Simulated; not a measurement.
# Amorphous SiO: valence band and core levels, part 7 of 7

Wanted: XPS lines and valence band of amorphous SiO, from a random start taken through short hot and cool dynamics.

DFT, LDA, plane-wave PAW, scalar-relativistic; PAW set soft_1.

So far. Step 7 (Valence states): The largest force component on a free atom is 0.043 eV/Å, a little over the usual target of 0.03 eV/Å.

### Step 8. Z+1 stand-in on atom 1

System of this step: Si14PO15. The cell holds 30 atoms: 1 P, 14 Si and 15 O. Its edges and angles: a = 7.993 Å, b = 7.993 Å, c = 7.993 Å, α = 90.0°, β = 90.0°, γ = 90.0°.

An atom with a screened core hole acts much like the next element, so total energies with that element on different sites give core-level shifts.

Input file input.yaml:

```yaml
crystal:
  lattice:
    - [7.9933902033, 0.0, 0.0]
    - [0.0, 7.9933902033, 0.0]
    - [0.0, 0.0, 7.9933902033]
  atoms:
    - { symbol: P, position: [0.0931144354, 1.0199517214, 0.8775091358] }
    - { symbol: Si, position: [0.6351969338, 0.1384688357, 0.4787834596] }
    - { symbol: Si, position: [0.6022791425, 0.3087985798, 0.7116192302] }
    - { symbol: Si, position: [-0.0097790304, 0.7265737396, -0.3038008141] }
    - { symbol: Si, position: [0.6223845534, 0.6978701306, 0.7070141579] }
    - { symbol: Si, position: [0.9816297923, 0.333745865, -0.3609612094] }
    - { symbol: Si, position: [1.1216792586, 1.0594576109, 0.1664880721] }
    - { symbol: Si, position: [1.2191203832, 0.2519993666, 0.364242443] }
    - { symbol: Si, position: [0.4634019006, 0.8892456078, 0.5257750185] }
    - { symbol: Si, position: [0.8429337656, 1.0013297848, 0.2132736129] }
    - { symbol: Si, position: [0.3511317853, 0.9159189773, 0.0610477873] }
    - { symbol: Si, position: [0.626565064, 0.6912228109, 1.1105828573] }
    - { symbol: Si, position: [0.6561377693, 0.1724078229, 0.0592092223] }
    - { symbol: Si, position: [1.3172490192, 1.1174902407, 0.6107403748] }
    - { symbol: Si, position: [0.5557026504, 0.3436929614, 0.2647764265] }
    - { symbol: O, position: [1.1142668549, 1.1468265507, 0.7057135597] }
    - { symbol: O, position: [1.4057236746, 1.2503431745, 0.7418848333] }
    - { symbol: O, position: [0.4295371613, 0.7426870797, 0.1271789758] }
    - { symbol: O, position: [0.6461081462, 0.5222244112, 0.2204930204] }
    - { symbol: O, position: [1.0667043673, 0.3595966874, -0.544322377] }
    - { symbol: O, position: [0.7044112067, 1.2693296788, -0.1145297178] }
    - { symbol: O, position: [1.3526916018, 0.3774996527, 0.2743841807] }
    - { symbol: O, position: [0.2632060415, 0.9009560925, 0.8737156205] }
    - { symbol: O, position: [0.5071460405, 1.0382644405, 0.0250350448] }
    - { symbol: O, position: [0.8207102945, 0.0732377306, 0.4065414487] }
    - { symbol: O, position: [0.6623430024, 0.6867311349, 0.9108832609] }
    - { symbol: O, position: [0.8065497401, 0.7061995393, 0.6137626845] }
    - { symbol: O, position: [0.7629691024, 0.8152698563, 0.194583252] }
    - { symbol: O, position: [0.5717638104, 0.5040276255, 0.6660957029] }
    - { symbol: O, position: [0.9465454426, 0.8921226272, -0.1801870556] }
kpoints:
  mp_grid: { grid: [2, 2, 2] }
scf:
  occupations: { method: fermi_dirac, width: 0.03 }
  n_extra_bands: 25
hamiltonian:
  xc: lda
  pseudopotentials: { kind: paw, paw: { folder: soft_1 }, xc_functional: pbe }
output:
  forces: true
  stress: true
```

On the command line:

```bash
$ dft run input.yaml --threads 8 --pin off --max-ram 23552MiB --backend cpu --events-out ev --progress --plain --runs-dir out
```

Numbers of over 12 decimals in the logs are rounded to 6 here.

Log:

```text
[...]
Crystal: 30 atoms, lattice volume = 510.732 Å³
Basis set: ecut = 420 eV, 9939 PW (Γ)
Bands: 101, of which v1, the nominal top of the filled ones, is band 76 counted from 1 (75 counted from 0)
Symmetry: 1 space group operations
[...]
k-points: 8
[...]
SCF iter   1: F=—  HF=-17598.923438 eV  |F-HF|=—  |Δ(HF+E_count)|=         —  Δρ=7.03e-2  dr2=4.48e1  ethr=3.10e-3  ⟨swp⟩=9.6  Hψ=4759  notcnv=0  defer=82
[...]
SCF iter  20: F=-17585.722257 eV  HF=-17585.722257 eV  |F-HF|=6.16e-8  |Δ(HF+E_count)|=   1.22e-8  Δρ=2.64e-6  dr2=7.72e-8  ethr=6.62e-11  ⟨swp⟩=5.0  Hψ=2805  notcnv=0
SCF 1 converged in 20 iterations: F = -17585.722257 eV  dr2 = 7.72e-8
[...]
SCF converged after 20 iterations
Free energy (F): -17585.722257 eV
[...]
Internal energy: -17585.690294 eV  (E = F + TS)
E sigma→0 (E₀):  -17585.706275 eV
Entropy (-TS):   -0.031963 eV (-1.065 meV/atom)
Fermi energy:    4.986321 eV
[...]
--- Forces (eV/Å), atoms counted from 1 ---
  atom   1  P     -0.93541557    -1.04331178    -0.46478688
  atom   2  Si     0.00183872     0.05658769     0.07840445
  atom   3  Si     0.03751335    -0.12849825    -0.05974357
  atom   4  Si     0.49821817    -0.93629238    -0.92554592
  atom   5  Si    -0.08010084    -0.09793713    -0.06538690
  atom   6  Si    -0.50684398     0.62872106    -0.01771141
  atom   7  Si     0.40811847     0.11186302     1.02993006
  atom   8  Si    -0.07134037    -0.45569513     0.16454572
  atom   9  Si     0.04025016    -0.05032425    -0.06187419
  atom  10  Si    -0.02509818     0.35141749    -0.16265563
  atom  11  Si     0.30488544     0.61078549     1.05130239
  atom  12  Si     0.19711346    -0.08788275     0.05736194
  atom  13  Si     0.08631463     0.00640160    -0.03282019
  atom  14  Si     0.46298630     0.26537137    -0.50666234
  atom  15  Si     0.03223746    -0.03858408     0.05110222
  atom  16  O      0.46042613    -1.31360585     0.44073747
  atom  17  O     -0.02153270    -0.04453203     0.21727432
  atom  18  O     -0.21529859     0.09783368    -0.18362919
  atom  19  O     -0.02733004     0.09437511    -0.06880721
  atom  20  O      0.03806858    -0.04877438    -0.00490118
  atom  21  O     -0.02401799     0.04020864    -0.02142841
  atom  22  O      0.00600247     0.00200668    -0.01670626
  atom  23  O     -1.70991631     0.76406356    -1.12100230
  atom  24  O     -0.15760342    -0.25322856    -0.12464803
  atom  25  O      0.06754331    -0.11961744    -0.08460977
  atom  26  O      0.01512968     0.02230422     0.05203741
  atom  27  O     -0.05094673     0.16327399     0.10805022
  atom  28  O      0.00771030    -0.01929454    -0.01178900
  atom  29  O     -0.00012841     0.08341293     0.00802283
  atom  30  O      1.16128258     1.33888189     0.67580988
  max |Σ_I F_I| component: 1.29e-4 eV/Å
--- Stress (GPa, compression-positive) ---
        0.686943       1.462606      -0.956849
        1.462606      -1.168285       2.793190
       -0.956849       2.793190       0.840951
  P = ⅓ Tr σ = 0.1199 GPa (1.199 kbar)
```

Run time: 6.2 s. Hardware: 8 threads of Intel Xeon 6975P-C (Granite Rapids), shared host; peak memory 2 GiB.

This run has no spin polarisation although its electron count is odd.

This step gave:

```
free energy             : -17585.7223 eV
energy at zero smearing : -17585.7063 eV
smearing term TS        : 0.03196 eV
Fermi energy            : 4.986 eV
pressure                : 0.1199 GPa
```

Forces of up to 2.18 eV/Å remain, so this geometry is not at rest at this level.

### Step 9. Z+1 stand-in on atom 2

System of this step: Si14PO15. The cell holds 30 atoms: 14 Si, 1 P and 15 O. Cell: a = 7.993 Å, b = 7.993 Å, c = 7.993 Å, α = 90.0°, β = 90.0°, γ = 90.0°.

The same swap on atom 2.

input.yaml, as its differences from that of step 8:

```diff
@@ -6,4 +6,4 @@
   atoms:
-    - { symbol: P, position: [0.0931144354, 1.0199517214, 0.8775091358] }
-    - { symbol: Si, position: [0.6351969338, 0.1384688357, 0.4787834596] }
+    - { symbol: Si, position: [0.0931144354, 1.0199517214, 0.8775091358] }
+    - { symbol: P, position: [0.6351969338, 0.1384688357, 0.4787834596] }
     - { symbol: Si, position: [0.6022791425, 0.3087985798, 0.7116192302] }
```

Log:

```text
[...]
Crystal: 30 atoms, lattice volume = 510.732 Å³
Basis set: ecut = 420 eV, 9939 PW (Γ)
Bands: 101, of which v1, the nominal top of the filled ones, is band 76 counted from 1 (75 counted from 0)
Symmetry: 1 space group operations
[...]
k-points: 8
[...]
atom  27  O     -0.37911300     0.01257466    -0.04298839
  atom  28  O     -0.03538434     0.01145174     0.03917859
  atom  29  O      0.02160932    -0.42464666    -0.16808243
  atom  30  O     -0.06293463     0.04049869     0.13161376
  max |Σ_I F_I| component: 1.05e-4 eV/Å
--- Stress (GPa, compression-positive) ---
        0.488844       2.008849      -0.822337
        2.008849      -1.145789       1.950563
       -0.822337       1.950563      -1.026517
  P = ⅓ Tr σ = -0.5612 GPa (-5.612 kbar)
[key lines of the parts left out:]
SCF converged after 16 iterations
Free energy (F): -17587.637747 eV
Fermi energy:    4.995634 eV
```

Wall time 5.6 s (8 threads); peak memory 2 GiB; 38 s of CPU time.

This step gave:

```
free energy             : -17587.6377 eV
energy at zero smearing : -17587.6239 eV
smearing term TS        : 0.02773 eV
Fermi energy            : 4.996 eV
pressure                : -0.5612 GPa
```

The run ends at a pressure of -0.56 GPa, with forces up to 1.2 eV/Å.

### Step 10. Z+1 stand-in on atom 3

System of this step: Si14PO15. The cell holds 30 atoms: 14 Si, 1 P and 15 O. Cell: a = 7.993 Å, b = 7.993 Å, c = 7.993 Å, α = 90.0°, β = 90.0°, γ = 90.0°.

The same swap on atom 3.

input.yaml, as its differences from that of step 9:

```diff
@@ -7,4 +7,4 @@
     - { symbol: Si, position: [0.0931144354, 1.0199517214, 0.8775091358] }
-    - { symbol: P, position: [0.6351969338, 0.1384688357, 0.4787834596] }
-    - { symbol: Si, position: [0.6022791425, 0.3087985798, 0.7116192302] }
+    - { symbol: Si, position: [0.6351969338, 0.1384688357, 0.4787834596] }
+    - { symbol: P, position: [0.6022791425, 0.3087985798, 0.7116192302] }
     - { symbol: Si, position: [-0.0097790304, 0.7265737396, -0.3038008141] }
```

Log:

```text
[...]
Crystal: 30 atoms, lattice volume = 510.732 Å³
Basis set: ecut = 420 eV, 9939 PW (Γ)
Bands: 101, of which v1, the nominal top of the filled ones, is band 76 counted from 1 (75 counted from 0)
Symmetry: 1 space group operations
[...]
k-points: 8
[...]
atom  27  O     -0.73560043    -0.13749403     0.00729340
  atom  28  O     -0.06983375     0.02005262    -0.05453630
  atom  29  O     -0.31369528    -2.68262048     0.58941663
  atom  30  O     -0.11560167     0.10582365     0.19075369
  max |Σ_I F_I| component: 1.28e-4 eV/Å
--- Stress (GPa, compression-positive) ---
        0.215627       1.811769      -1.416725
        1.811769      -1.226012       2.412270
       -1.416725       2.412270      -0.561097
  P = ⅓ Tr σ = -0.5238 GPa (-5.238 kbar)
[key lines of the parts left out:]
SCF converged after 17 iterations
Free energy (F): -17585.931191 eV
Fermi energy:    5.134227 eV
```

Run time: 5.9 s. Hardware: 8 threads; peak memory 2 GiB.

Numbers from this step:

```
free energy             : -17585.9312 eV
energy at zero smearing : -17585.9174 eV
smearing term TS        : 0.02750 eV
Fermi energy            : 5.134 eV
pressure                : -0.5238 GPa
```

The run ends at a pressure of -0.52 GPa, with forces up to 2.8 eV/Å.

### Step 11. Z+1 stand-in on atom 16

System of this step: Si15O14F. The cell holds 30 atoms: 15 Si, 1 F and 14 O. Its edges and angles: a = 7.993 Å, b = 7.993 Å, c = 7.993 Å, α = 90.0°, β = 90.0°, γ = 90.0°.

The same swap on atom 16.

input.yaml, as its differences from that of step 10:

```diff
@@ -8,3 +8,3 @@
     - { symbol: Si, position: [0.6351969338, 0.1384688357, 0.4787834596] }
-    - { symbol: P, position: [0.6022791425, 0.3087985798, 0.7116192302] }
+    - { symbol: Si, position: [0.6022791425, 0.3087985798, 0.7116192302] }
     - { symbol: Si, position: [-0.0097790304, 0.7265737396, -0.3038008141] }
@@ -21,3 +21,3 @@
     - { symbol: Si, position: [0.5557026504, 0.3436929614, 0.2647764265] }
-    - { symbol: O, position: [1.1142668549, 1.1468265507, 0.7057135597] }
+    - { symbol: F, position: [1.1142668549, 1.1468265507, 0.7057135597] }
     - { symbol: O, position: [1.4057236746, 1.2503431745, 0.7418848333] }
```

Log:

```text
[...]
Crystal: 30 atoms, lattice volume = 510.732 Å³
Basis set: ecut = 420 eV, 9939 PW (Γ)
Bands: 101, of which v1, the nominal top of the filled ones, is band 76 counted from 1 (75 counted from 0)
Symmetry: 1 space group operations
[...]
k-points: 8
[...]
atom  27  O     -0.34753056    -0.00056330    -0.01931877
  atom  28  O      0.01752481    -0.01159341    -0.00359827
  atom  29  O     -0.06348434     0.02169633     0.03428392
  atom  30  O      0.24130371     0.89890617     0.10516143
  max |Σ_I F_I| component: 2.06e-4 eV/Å
--- Stress (GPa, compression-positive) ---
        2.988999       0.414045      -1.618341
        0.414045       0.656966       1.599484
       -1.618341       1.599483       1.278712
  P = ⅓ Tr σ = 1.6416 GPa (16.416 kbar)
[key lines of the parts left out:]
SCF converged after 18 iterations
Free energy (F): -17706.271548 eV
Fermi energy:    5.046267 eV
```

Run time: 7 s. Hardware: 8 threads; peak memory 2 GiB; 47 s of CPU time.

Numbers from this step:

```yaml
free_energy: -17706.2715 eV
energy_at_zero_smearing: -17706.2547 eV
smearing_term_ts: 0.03371 eV
fermi_energy: 5.046 eV
pressure: 1.642 GPa
```

The run ends at a pressure of 1.64 GPa, with forces up to 3.8 eV/Å.

### Step 12. Z+1 stand-in on atom 17

System of this step: Si15O14F. The cell holds 30 atoms: 15 Si, 14 O and 1 F. Cell: a = 7.993 Å, b = 7.993 Å, c = 7.993 Å, α = 90.0°, β = 90.0°, γ = 90.0°.

The same swap on atom 17.

input.yaml, as its differences from that of step 11:

```diff
@@ -21,4 +21,4 @@
     - { symbol: Si, position: [0.5557026504, 0.3436929614, 0.2647764265] }
-    - { symbol: F, position: [1.1142668549, 1.1468265507, 0.7057135597] }
-    - { symbol: O, position: [1.4057236746, 1.2503431745, 0.7418848333] }
+    - { symbol: O, position: [1.1142668549, 1.1468265507, 0.7057135597] }
+    - { symbol: F, position: [1.4057236746, 1.2503431745, 0.7418848333] }
     - { symbol: O, position: [0.4295371613, 0.7426870797, 0.1271789758] }
```

Log:

```text
[...]
Crystal: 30 atoms, lattice volume = 510.732 Å³
Basis set: ecut = 420 eV, 9939 PW (Γ)
Bands: 101, of which v1, the nominal top of the filled ones, is band 76 counted from 1 (75 counted from 0)
Symmetry: 1 space group operations
[...]
k-points: 8
[...]
atom  27  O     -0.50311479    -0.11719314    -0.00034818
  atom  28  O     -0.10976470    -0.06031235    -0.02416013
  atom  29  O     -0.71679663    -1.01675784     0.33661587
  atom  30  O     -0.01970273     0.11045349     0.06613815
  max |Σ_I F_I| component: 1.60e-4 eV/Å
--- Stress (GPa, compression-positive) ---
        2.494698       2.304651      -0.998193
        2.304651      -0.008823       2.654351
       -0.998193       2.654351       0.532510
  P = ⅓ Tr σ = 1.0061 GPa (10.061 kbar)
[key lines of the parts left out:]
SCF converged after 17 iterations
Free energy (F): -17707.795813 eV
Fermi energy:    5.083655 eV
```

Elapsed: 5.6 s, on 8 threads; peak memory 2 GiB; 38 s of CPU time.

Numbers from this step:

- free energy: -17707.7958 eV
- energy at zero smearing: -17707.7820 eV
- smearing term TS: 0.02754 eV
- Fermi energy: 5.084 eV
- pressure: 1.006 GPa

The run ends at a pressure of 1.01 GPa, with forces up to 4.3 eV/Å.

### Step 13. Z+1 stand-in on atom 18

System of this step: Si15O14F. The cell holds 30 atoms: 15 Si, 14 O and 1 F. Its edges and angles: a = 7.993 Å, b = 7.993 Å, c = 7.993 Å, α = 90.0°, β = 90.0°, γ = 90.0°.

The same swap on atom 18.

input.yaml, as its differences from that of step 12:

```diff
@@ -22,4 +22,4 @@
     - { symbol: O, position: [1.1142668549, 1.1468265507, 0.7057135597] }
-    - { symbol: F, position: [1.4057236746, 1.2503431745, 0.7418848333] }
-    - { symbol: O, position: [0.4295371613, 0.7426870797, 0.1271789758] }
+    - { symbol: O, position: [1.4057236746, 1.2503431745, 0.7418848333] }
+    - { symbol: F, position: [0.4295371613, 0.7426870797, 0.1271789758] }
     - { symbol: O, position: [0.6461081462, 0.5222244112, 0.2204930204] }
```

Log:

```text
[...]
Crystal: 30 atoms, lattice volume = 510.732 Å³
Basis set: ecut = 420 eV, 9939 PW (Γ)
Bands: 101, of which v1, the nominal top of the filled ones, is band 76 counted from 1 (75 counted from 0)
Symmetry: 1 space group operations
[...]
k-points: 8
[...]
atom  27  O     -0.51501236    -0.00343875     0.12223994
  atom  28  O     -1.09956857    -0.84328570    -0.31613454
  atom  29  O     -0.02197081     0.26071550     0.21498881
  atom  30  O     -0.05878859     0.07487131     0.21600194
  max |Σ_I F_I| component: 1.74e-4 eV/Å
--- Stress (GPa, compression-positive) ---
        3.263332       0.832401      -0.883229
        0.832401       0.505403       1.912765
       -0.883229       1.912765      -0.815340
  P = ⅓ Tr σ = 0.9845 GPa (9.845 kbar)
[key lines of the parts left out:]
SCF converged after 18 iterations
Free energy (F): -17706.670356 eV
Fermi energy:    5.380310 eV
```

Elapsed: 6.1 s, on 8 threads; peak memory 2 GiB.

Numbers from this step:

```
free energy             : -17706.6704 eV
energy at zero smearing : -17706.6518 eV
smearing term TS        : 0.03713 eV
Fermi energy            : 5.380 eV
pressure                : 0.9845 GPa
```

The run ends at a pressure of 0.98 GPa, with forces up to 5.6 eV/Å.

### Step 14. Shifts from the Z+1 runs

An atom with a screened core hole acts like the next element, so the difference of two such total energies is the shift between the two sites; positive is more bound. Shifts count from the last listed atom of each element.

| atom | region | replaced by | shell meant | free energy (eV) | shift (eV) |
| --- | --- | --- | --- | --- | --- |
| Si1 | - | P | 2p | -17585.722 | +0.21 |
| Si2 | - | P | 2p | -17587.638 | -1.71 |
| Si3 | - | P | 2p | -17585.931 | +0.00 |
| O16 | - | F | 1s | -17706.272 | +0.40 |
| O17 | - | F | 1s | -17707.796 | -1.13 |
| O18 | - | F | 1s | -17706.670 | +0.00 |

The stand-in's nearest image is 8.0 Å away. The method gives no absolute levels and the same shift for every shell of an atom.

### Step 15. What came out

| Quantity | Value |
| --- | --- |
| strongest listed peak within 13 eV of the zero, at 1486.7 eV | 10.7 eV binding, mostly Si 3s |
| strongest listed peak within 13 eV of the zero, at 21.2 eV | 4.4 eV binding, mostly O 2p |
| spread of the Si level over the listed sites | 1.92 eV |
| spread of the O level over the listed sites | 1.52 eV |

**Reading.** Over the listed sites the core levels spread as follows: Si 1.92 eV and O 1.52 eV. Among the sites run, the most bound Si 2p level is that of Si1, bonded to 3 O and 2 Si; the least bound, 1.92 eV shallower, that of Si2, bonded to 3 Si and 1 O. That is the order that electronegative neighbours give as a rule, though screening of the hole enters too. Among the sites run, the most bound O 1s level is that of O16, bonded to 3 Si; the least bound, 1.52 eV shallower, that of O17, bonded to 2 Si. Electronegativity alone would give the other order, so something outweighs it here, such as the screening of the hole. With the next element in place the extra electron enters the lowest empty band of the cell, and its attraction to the stand-in enters the order. At 21.2 eV the valence spectrum has its highest listed peaks within 10.8 eV at 4.4 eV (O 2p), 5.1 eV (O 2p), 6.8 eV (O 2p), 7.5 eV (O 2p) and 8.7 eV (O 2p). At 1486.7 eV the valence spectrum has its highest listed peaks within 13 eV at 3.4 eV (mixed, Si 3s leading), 4.3 eV (mixed, O 2p leading), 5.2 eV (mixed, O 2p leading), 5.7 eV (mixed, O 2p leading) and 10.7 eV (Si 3s), and the deeper O 2s line at 20.0 eV is higher still. The shell named is the one with most of the intensity, cross sections included, not always the one with most states there. In the main run, from 1486.7 eV towards hard X-rays the Si 3s share grows by 12 points, as its cross section falls more slowly with photon energy than those of the shells it gains on. The spectra rest on a 2×2×2 mesh, so closely spaced maxima can be ripples of the mesh. The dynamics last under a picosecond in a cell of a few dozen atoms, so the model holds more coordination defects than a real glass, and only a few sites got holes.

[Logs are printed without paths, hosts, clocks, repeated set-up lines and the standing remarks that a program may print on its own settings, such as how far it seeks lower states.]

[Hosts, paths, dates, database ids (printed as entryN), source tags and the programs' standing remarks are cut or masked in the printed files.]

[Maps of the electrostatic potential energy from the program leave out the sawtooth potential of an applied field or a dipole correction, so their vacuum need not be flat; work functions include it.]
